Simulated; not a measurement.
# Phonons of SnSe2 (P-3m1) against volume, part 2 of 3

Aim: how do the optical modes of SnSe2 (P-3m1) move with volume?

DFT PBEsol+D3(BJ), scalar-relativistic, plane waves, PAW; PAW set soft_1.

So far. Step 4 (Tight relaxation): The largest force component left is 0.039 meV/Å and the pressure is -0.001 GPa, within the tolerances set. The cell now holds 23.91 Å³/atom.

## 5. Modes at rest

Phonons follow from the second derivative of the energy, found here by linear response.

The modes at rest are the reference of the series.

input.yaml reads:

```yaml
crystal:
  lattice:
    - [3.7902135184, 0.0, 0.0]
    - [-1.8951067592, 3.2824211927, 0.0]
    - [0.0, 0.0, 5.76557398]
  atoms:
    - { symbol: Se, position: [0.3333333333, 0.6666666667, 0.2750457176] }
    - { symbol: Se, position: [0.6666666667, 0.3333333333, 0.7249542824] }
    - { symbol: Sn, position: [0.0, 0.0, 0.0] }
kpoints:
  mp_grid: { grid: [12, 12, 6] }
hamiltonian:
  xc: pbesol
  dispersion: d3bj
  pseudopotentials: { kind: paw, paw: { folder: soft_1 }, xc_functional: pbe }
scf:
  occupations: { method: gaussian, width: 0.02 }
output:
  eigenvalues: true
phonons:
  method: dfpt
```

Started as:

```sh
dft run input.yaml --threads 4 --pin off --max-ram 10240MiB --backend cpu --events-out ev --progress --plain --runs-dir out
```

Numbers of over 12 decimals in the logs are rounded to 6 here.

What it wrote:

```text
[...]
Crystal: 3 atoms, lattice volume = 71.730 Å³
Basis set: ecut = 420 eV, 1411 PW (Γ), exchange–correlation on 54×54×80 points (8 copies of the dense FFT grid, shifted against one another)
Bands: 28, of which v1, the nominal top of the filled ones, is band 23 counted from 1 (22 counted from 0)
Symmetry: 12 space group operations
k-points: 242 of 864 (irreducible under 2 space group operations, time reversal used)
[...]
SCF iter   1: F=—  HF=-16800.783900 eV  |F-HF|=—  |Δ(HF+E_count)|=         —  Δρ=3.32e-2  dr2=1.71e0  ethr=3.10e-3  ⟨swp⟩=7.1  Hψ=31142  notcnv=0
[...]
SCF iter  12: F=-16800.335113 eV  HF=-16800.335113 eV  |F-HF|=7.28e-12  |Δ(HF+E_count)|=  1.46e-11  Δρ=3.81e-8  dr2=1.70e-12  ethr=1.00e-12  ⟨swp⟩=12.0  Hψ=37415  notcnv=0
SCF 1 converged in 12 iterations: F = -16800.335113 eV  dr2 = 1.70e-12
[...]
DFPT response loops at Γ: preconditioner auto → Kerker (q_TF=auto, 2.534 Å⁻¹) (partly filled bands, converged f_vac=0.023); β = 1.00, the filter's whole step (`scf.mixing.beta` (0.50) is not read by the response loops under this deck's `scf.mixing.preconditioner`; to damp them name `kerker` or `kerker_dos`, under which they read `scf.mixing.beta`, and type it under 1.00, their step now; both keys bind the ground state too); Broyden in place of MSR1
SCF converged after 12 iterations
Free energy (F): -16800.335113 eV
[...]
Internal energy: -16800.335086 eV  (E = F + TS)
E sigma→0 (E₀):  -16800.335099 eV
Entropy (-TS):   -0.000027 eV (-0.009 meV/atom)
Fermi energy:    9.291556 eV
[...]
--- Band table (eV; the first three rows and the last of 242) ---
  k-point 0: bands = [... 19 lower, 8.3135, 8.3800, 8.3800, 9.0915, 9.8032, 11.9415, 13.6133, 13.6133, ... 1 higher]
  k-point 1: bands = [... 19 lower, 8.1864, 8.1864, 8.5426, 8.5426, 10.5529, 11.9627, 13.4627, 13.4627, ... 1 higher]
  k-point 2: bands = [... 19 lower, 8.0899, 8.0899, 8.7138, 8.7138, 11.2962, 11.9558, 13.1848, 13.1848, ... 1 higher]
  k-point 241: bands = [... 19 lower, 4.9017, 5.6317, 8.4398, 8.4927, 11.1459, 13.2149, 13.8107, 14.6457, ... 1 higher]
--- Phonons (Γ-DFPT): 4 representative perturbations + reference, on 242 of 864 k-points (Σ response iterations 12) ---
  k mesh reduced under 2 symmetry operations, with k and −k counted as one. Each operation leaves every solved perturbation unchanged. A smaller set is not used because it would not reduce the number of displacements times k-points to solve
  ASR residual: 3.288e-5 → 0.000e0 eV/Å²; symmetrization residual: 1.192e-5 eV/Å²
  pairwise dispersion correction: d3bj (s6 = 1.0, s8 = 2.9491, a1 = 0.4466, a2_bohr = 6.1742), with the weights of each atom's references fixed at the reference crystal's, and the forces and stress that the weights' published response gives there kept as a pressure on the atom's counted neighbours (hamiltonian.dispersion)
  ASR residual per site (eV/Å²): 3.09e-5 3.09e-5 3.29e-5
  Γ frequencies (cm⁻¹): 0.00 0.00 0.00 133.18 133.18 148.53 148.53 182.15 243.70
  non-analytic LO–TO correction: not included (Born effective charges unavailable; polar crystals: no LO–TO splitting at Γ)
```

Elapsed: 47 s, on 4 threads of Arm Neoverse V2, shared host; peak memory 1.7 GiB.

The column dr2 measures how far the density is from self-consistency, as an energy; F and HF (Harris–Foulkes) agree once it is small.

Numbers from this step:

```yaml
sum_rule_residual_before_enforcement: 3.29e-5 eV/Å²
point_group: -3m
highest_optical_mode_at_the_zone_centre_no_lo_to_term: 243.7 cm⁻¹
lowest_optical_zone_centre_mode: 133.2 cm⁻¹
```

Without the LO-TO term. Patterns of degenerate modes are one choice out of their space. The modes at Γ (shares of kinetic energy by element, %):

```tsv
mode	frequency (cm⁻¹)	symmetry	Se %	Sn %
1	0.0	acoustic	57	43
2	0.0	acoustic	57	43
3	0.0	acoustic	57	43
4	133.2	Eg	100	0
5	133.2	Eg	100	0
6	148.5	Eu	43	57
7	148.5	Eu	43	57
8	182.2	A1g	100	0
9	243.7	A2u	43	57
```

Displacements in mode 4 (133.2 cm⁻¹), the largest set to 1:
```
Se1  1.00 -0.07  0.00
Se2 -1.00  0.07  0.00
Sn3  0.00  0.00  0.00
```

Displacements in mode 9 (243.7 cm⁻¹), the largest set to 1:
```
Se1  0.00  0.00 -0.75
Se2  0.00  0.00 -0.75
Sn3  0.00  0.00  1.00
```

Before it was imposed, the acoustic sum rule was missed by 3.3e-5 eV/Å². Small misses are needed for a sound result but don't prove that mesh and cutoff are converged. The lowest optical mode is real, 133 cm⁻¹.

## 6. A member of the series: 1.06 times the volume at rest

The cell is set to 1.06 times the volume at rest, and shape and atoms relax at that volume.

input.yaml, the sections that differ from step 5:

```yaml
crystal:
  lattice:
    - [3.8331957996, 0.0, 0.0]
    - [-1.9165978998, 3.3196449402, 0.0]
    - [0.0, 0.0, 5.9752180687]
  atoms:
    - { symbol: Se, position: [0.3333333333, 0.6666666667, 0.2672043635] }
    - { symbol: Se, position: [0.6666666667, 0.3333333333, 0.7327956365] }
    - { symbol: Sn, position: [0.0, 0.0, 0.0] }
output:
  forces: true
  stress: true
  eigenvalues: true
relax:
  adjacent_minimum: "off"
  f_tol: 0.001
  max_steps: 60
  cell: { stress_tol: 0.01, fix: [volume] }
# kpoints, hamiltonian, scf: as in step 5
# phonons: removed
```

What it wrote:

```text
[...]
Crystal: 3 atoms, lattice volume = 76.034 Å³
Basis set: ecut = 420 eV, 1459 PW (Γ), exchange–correlation on 54×54×80 points (8 copies of the dense FFT grid, shifted against one another)
Bands: 28, of which v1, the nominal top of the filled ones, is band 23 counted from 1 (22 counted from 0)
Symmetry: 12 space group operations
[...]
k-points: 100 of 864
[...]
--- Relaxed structure (5 steps of the walk, 4 accepted, 1 SCFs on fresh bases) ---
[...]
cell:  # Å, volume = 76.0337 Å³
    - [3.815508, 0, 1.315214565071615e-18]
    - [-1.907754, 3.304327, -6.576072825358097e-19]
    - [2.050167600145697e-18, 0, 6.030745]
  atoms:
    - { symbol: Se, position: [0.333333, 0.666667, 0.263111] }
    - { symbol: Se, position: [0.666667, 0.333333, 0.736889] }
    - { symbol: Sn, position: [0, 0, 0] }
[key lines of the parts left out:]
SCF converged after 7 iterations
Free energy (F): -16800.307916 eV
Fermi energy:    8.318665 eV
P = ⅓ Tr σ = -1.8033 GPa (-18.033 kbar)
```

Elapsed: 15 s, on 4 threads; peak memory 0.5 GiB; 57 s of CPU time.

Step by step:

```tsv
step	energy less that of the first step (eV)	largest force component (eV/Å)	pressure (GPa)	volume (Å³)
1	0.0000	0.1479	-2.60	76.03
2	0.0058	0.2943	-0.90	76.03
3	-0.0035	0.0042	-1.91	76.03
4	-0.0036	0.0046	-1.80	76.03
5	-0.0036	0.0009	-1.80	76.03
6*	-0.0036	0.0009	-1.80	76.03
```

Relaxation steps marked * repeat the geometry before them on a plane-wave basis chosen anew for their cell, so energy and pressure can jump there. Relaxation step 2 was tried and not accepted.

Forces are held to the 12 operations that the run works with; a distortion that breaks them can't arise in this run.

```tsv
conventional cell, symmetrised	before	after	change
a (Å)	3.833	3.816	-0.5 %
b (Å)	3.833	3.816	-0.5 %
c (Å)	5.975	6.031	+0.9 %
volume (Å³/atom)	25.34	25.34	+0.0 %
```

The atoms that moved most (Å, as changes of fractional coordinates times the final cell):

```tsv
atom	dx	dy	dz	length
Se1	0.000	0.000	-0.025	0.025
Se2	0.000	0.000	0.025	0.025
```

The relaxed structure:

```cif
data_structure
_symmetry_space_group_name_H-M 'P 1'
_symmetry_Int_Tables_number 1
_cell_length_a 3.8155
_cell_length_b 3.8155
_cell_length_c 6.0307
_cell_angle_alpha 90.000
_cell_angle_beta 90.000
_cell_angle_gamma 120.000
_cell_volume 76.03
loop_
_atom_site_label
_atom_site_type_symbol
_atom_site_fract_x
_atom_site_fract_y
_atom_site_fract_z
_atom_site_occupancy
Se1 Se 0.33333 0.66667 0.26311 1
Se2 Se 0.66667 0.33333 0.73689 1
Sn3 Sn 0.00000 0.00000 0.00000 1
```

This step gave:

- pressure: -1.803 GPa
- gap on the k-mesh: 0.3515 eV
- volume per atom: 25.34 Å³

The largest force component left is 0.92 meV/Å, at a pressure of -1.80 GPa.

## 7. Modes of this member: 1.06 times the volume at rest

The zone-centre modes follow for 1.06 times the volume at rest.

input.yaml, the sections that differ from step 6:

```yaml
crystal:
  lattice:
    - [3.8155083204, 0.0, 0.0]
    - [-1.9077541602, 3.3043271338, 0.0]
    - [0.0, 0.0, 6.0307448826]
  atoms:
    - { symbol: Se, position: [0.3333333333, 0.6666666667, 0.2631106011] }
    - { symbol: Se, position: [0.6666666667, 0.3333333333, 0.7368893989] }
    - { symbol: Sn, position: [0.0, 0.0, 0.0] }
scf:
  occupations: { method: fixed }
output:
  eigenvalues: true
phonons:
  method: dfpt
# kpoints, hamiltonian: as in step 6
# relax: removed
```

What it wrote:

```text
[...]
Crystal: 3 atoms, lattice volume = 76.034 Å³
Basis set: ecut = 420 eV, 1461 PW (Γ), exchange–correlation on 54×54×90 points (8 copies of the dense FFT grid, shifted against one another)
Bands: 28, of which v1, the nominal top of the filled ones, is band 23 counted from 1 (22 counted from 0)
Symmetry: 12 space group operations
k-points: 242 of 864 (irreducible under 2 space group operations, time reversal used)
[...]
SCF iter   1: F=—  HF=-16800.748497 eV  |F-HF|=—  |Δ(HF+E_count)|=         —  Δρ=3.23e-2  dr2=1.69e0  ethr=3.10e-3  ⟨swp⟩=5.0  Hψ=24758  notcnv=0  defer=697
[...]
SCF iter  11: F=-16800.307916 eV  HF=-16800.307916 eV  |F-HF|=1.46e-11  |Δ(HF+E_count)|=  1.13e-10  Δρ=1.57e-7  dr2=1.47e-11  ethr=1.00e-12  ⟨swp⟩=12.9  Hψ=44669  notcnv=0
SCF 1 converged in 11 iterations: F = -16800.307916 eV  dr2 = 1.47e-11
[...]
DFPT response loops at Γ: preconditioner auto → Resta (q_TF=auto, 2.509 Å⁻¹)  ε∞=13.1 (no band partly filled); β = 1.00, the filter's whole step (`scf.mixing.beta` (0.50) is not read by the response loops at its default; to damp them type it under 1.00, their step now; it binds the ground state too); Broyden in place of MSR1
SCF converged after 11 iterations
Free energy (F): -16800.307916 eV
[...]
Internal energy: -16800.307916 eV  (E = F + TS)
E sigma→0 (E₀):  -16800.307916 eV
Fermi energy:    8.142925 eV
[...]
--- Band table (eV; the first three rows and the last of 242) ---
  k-point 0: bands = [... 19 lower, 7.4364, 7.6322, 7.6322, 8.0023, 8.8703, 10.9961, 12.6318, 12.6318, ... 1 higher]
  k-point 1: bands = [... 19 lower, 7.3767, 7.3767, 7.7142, 7.7142, 9.5274, 10.9979, 12.5346, 12.5346, ... 1 higher]
  k-point 2: bands = [... 19 lower, 7.3077, 7.3077, 7.8292, 7.8292, 10.2273, 10.9621, 12.3508, 12.3508, ... 1 higher]
  k-point 241: bands = [... 19 lower, 4.2541, 5.0166, 7.3942, 7.5063, 10.1367, 12.2752, 12.9708, 13.8114, ... 1 higher]
[...]
ASR residual: 8.332e-5 → 0.000e0 eV/Å²; symmetrization residual: 2.000e-5 eV/Å²
[...]
ASR residual per site (eV/Å²): 2.77e-5 2.77e-5 8.33e-5
  Γ frequencies (cm⁻¹): 0.00 0.00 0.00 121.97 121.97 144.39 144.39 180.28 242.83
[...]
```

The job ended after 51 s (4 threads; peak memory 1.8 GiB).

Numbers from this step:

```yaml
sum_rule_residual_before_enforcement: 8.33e-5 eV/Å²
highest_optical_mode_at_the_zone_centre_no_lo_to_term: 242.8 cm⁻¹
lowest_optical_zone_centre_mode: 122.0 cm⁻¹
```

Without the LO-TO term. Patterns of degenerate modes are one choice out of their space. Modes at Γ, with each element's share of the kinetic energy:

```tsv
mode	frequency (cm⁻¹)	symmetry	Se %	Sn %
1	0.0	acoustic	57	43
2	0.0	acoustic	57	43
3	0.0	acoustic	57	43
4	122.0	Eg	100	0
5	122.0	Eg	100	0
6	144.4	Eu	43	57
7	144.4	Eu	43	57
8	180.3	A1g	100	0
9	242.8	A2u	43	57
```

Without the LO-TO term the lowest optical mode is real, 122 cm⁻¹, and the highest lies at 242.8 cm⁻¹.

## 8. A member of the series: 0.9 times the volume at rest

The cell is set to 0.9 times the volume at rest, and shape and atoms relax at that volume.

input.yaml, the sections that differ from step 7:

```yaml
crystal:
  lattice:
    - [3.7238058525, 0.0, 0.0]
    - [-1.8619029262, 3.224910467, 0.0]
    - [0.0, 0.0, 5.3757411764]
  atoms:
    - { symbol: Se, position: [0.3333333333, 0.6666666667, 0.2928850781] }
    - { symbol: Se, position: [0.6666666667, 0.3333333333, 0.7071149219] }
    - { symbol: Sn, position: [0.0, 0.0, 0.0] }
scf:
  occupations: { method: gaussian, width: 0.02 }
output:
  forces: true
  stress: true
  eigenvalues: true
relax:
  adjacent_minimum: "off"
  f_tol: 0.001
  max_steps: 60
  cell: { stress_tol: 0.01, fix: [volume] }
# kpoints, hamiltonian: as in step 7
# phonons: removed
```

What it wrote:

```text
[...]
Crystal: 3 atoms, lattice volume = 64.557 Å³
Basis set: ecut = 420 eV, 1253 PW (Γ), exchange–correlation on 50×50×72 points (8 copies of the dense FFT grid, shifted against one another)
Bands: 28, of which v1, the nominal top of the filled ones, is band 23 counted from 1 (22 counted from 0)
Symmetry: 12 space group operations
[...]
k-points: 100 of 864
[...]
--- Relaxed structure (4 steps of the walk, 3 accepted, 1 SCFs on fresh bases) ---
[...]
cell:  # Å, volume = 64.5570 Å³
    - [3.727281, -2.8894368286994958e-11, 0]
    - [-1.863641, 3.227920, 1.2849685987617926e-19]
    - [0, 1.6064768334184116e-19, 5.365721]
  atoms:
    - { symbol: Se, position: [0.333333, 0.666667, 0.295460] }
    - { symbol: Se, position: [0.666667, 0.333333, 0.704540] }
    - { symbol: Sn, position: [0, 0, 0] }
[key lines of the parts left out:]
SCF converged after 6 iterations
Free energy (F): -16800.220354 eV
Fermi energy:    11.176803 eV
P = ⅓ Tr σ = 6.2139 GPa (62.139 kbar)
```

It took 11 s on 4 threads; peak memory 0.47 GiB; 41 s of CPU time.

Relaxation path:

```tsv
step	energy less that of the first step (eV)	largest force component (eV/Å)	pressure (GPa)	volume (Å³)
1	0.0000	0.1471	6.65	64.56
2	0.0036	0.2119	5.51	64.56
3	-0.0019	0.0284	6.14	64.56
4	-0.0019	0.0004	6.21	64.56
5*	-0.0019	0.0005	6.21	64.56
```

Relaxation steps marked * repeat the geometry before them on a plane-wave basis chosen anew for their cell, so energy and pressure can jump there. Relaxation step 2 was tried and not accepted.

The run keeps the 12 symmetry operations that it works with, so distortions that break them were not tested.

```tsv
conventional cell, symmetrised	before	after	change
a (Å)	3.724	3.727	+0.1 %
b (Å)	3.724	3.727	+0.1 %
c (Å)	5.376	5.366	-0.2 %
volume (Å³/atom)	21.52	21.52	+0.0 %
```

The atoms that moved most (Å, as changes of fractional coordinates times the final cell):

```tsv
atom	dx	dy	dz	length
Se2	0.000	0.000	-0.014	0.014
Se1	0.000	0.000	0.014	0.014
```

The relaxed structure:

```
Se Sn
1.0
     3.72728    0.00000    0.00000
    -1.86364    3.22792    0.00000
     0.00000    0.00000    5.36572
Se Sn
2 1
Direct
  0.33333 0.66667 0.29546
  0.66667 0.33333 0.70454
  0.00000 0.00000 0.00000
```

This step gave:

| Quantity | Value |
| --- | --- |
| pressure | 6.214 GPa |
| volume per atom | 21.52 Å³ |
| gap on the k-mesh | 0 eV |

The largest force component left is 0.48 meV/Å, at a pressure of 6.21 GPa.

(Continued in part 3 of 3.)

[Logs are printed without paths, hosts, clocks, repeated set-up lines and the standing remarks that a program may print on its own settings, such as how far it seeks lower states.]

[Hosts, paths, dates, database ids (printed as entryN), source tags and the programs' standing remarks are cut or masked in the printed files.]
